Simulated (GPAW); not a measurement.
Computed results, one entry a study.

### zinc-blende (ZnS)₁₋ₓ(CdS)ₓ at x = 1: the S K absorption edge

Symmetry: F-43m, No. 216, cubic system. The conventional cell has a = 5.820 Å, b = 5.820 Å, c = 5.820 Å, α = 90.00°, β = 90.00°, γ = 90.00°. Nearest to Cd lie 4 S at 2.52 Å. S has 4 Cd at 2.52 Å nearest. 16-atom zinc-blende cell, 8 of 8 Zn sites taken by Cd at random, lattice constants typed for the ends and interpolated (Vegard). Farther neighbours and most contacts between anions are not listed.

```
method                                          : X-ray absorption from dipole matrix elements to empty bands, plane-wave PAW PBE (and 1 further level or step)
program                                         : GPAW 26.7.0
settings of one run                             : absorber element S, edge K, core hole XCH, cutoff 400 eV, 3×3×3 k-mesh, smearing width 0.04 eV, charge keyword -1 e, hole distance 8.231 Å, k mesh spectrum 4×4×4, empty bands 201, core width tabulated 0.59 eV
cost                                            : 3 runs, 4.4 min in all on 4 MPI ranks of Intel Xeon Platinum 8488C (Sapphire Rapids), shared host (the runs of this entry)
absorber and edge                               : S K, atom 2 of the ground-state input (counted from 1)
surroundings                                    : 4 Cd at 2.52 Å (tetrahedral)
highest intensity below 16 eV                   : 3.2 eV above the zero, height 2.17
photon energy of the zero, with the added terms : 2466.7 eV (raw 2483.6 eV; uncertain by a few eV)
```

The S K edge of atom 2, with 4 Cd at 2.52 Å (tetrahedral), has its highest intensity of the first 16 eV at 3.2 eV above the zero, near 2470 eV in photon energy (uncertain by a few eV), 2.2 times the mean level of the first 20 eV (Gaussian full width 0.9 eV up to 4 eV, rising linearly to 3.5 eV at 25 eV). The mesh is coarse (0.23 Å⁻¹ between points), so small maxima may be mesh ripples.

[Logs are printed without paths, hosts, clocks, repeated set-up lines and the standing remarks that a program may print on its own settings, such as how far it seeks lower states.]

[Hosts, paths, dates, database ids (printed as entryN), source tags and the programs' standing remarks are cut or masked in the printed files.]

[Lists of maxima count a maximum above −3 eV only where it reaches 4 % of the highest in the window and stands out from its surroundings by 2 % of it (1.5 % where it reaches 55 %); shoulders and weaker maxima are passed over, and of the rest the first, up to two pre-edge ones and the few strongest are named.]
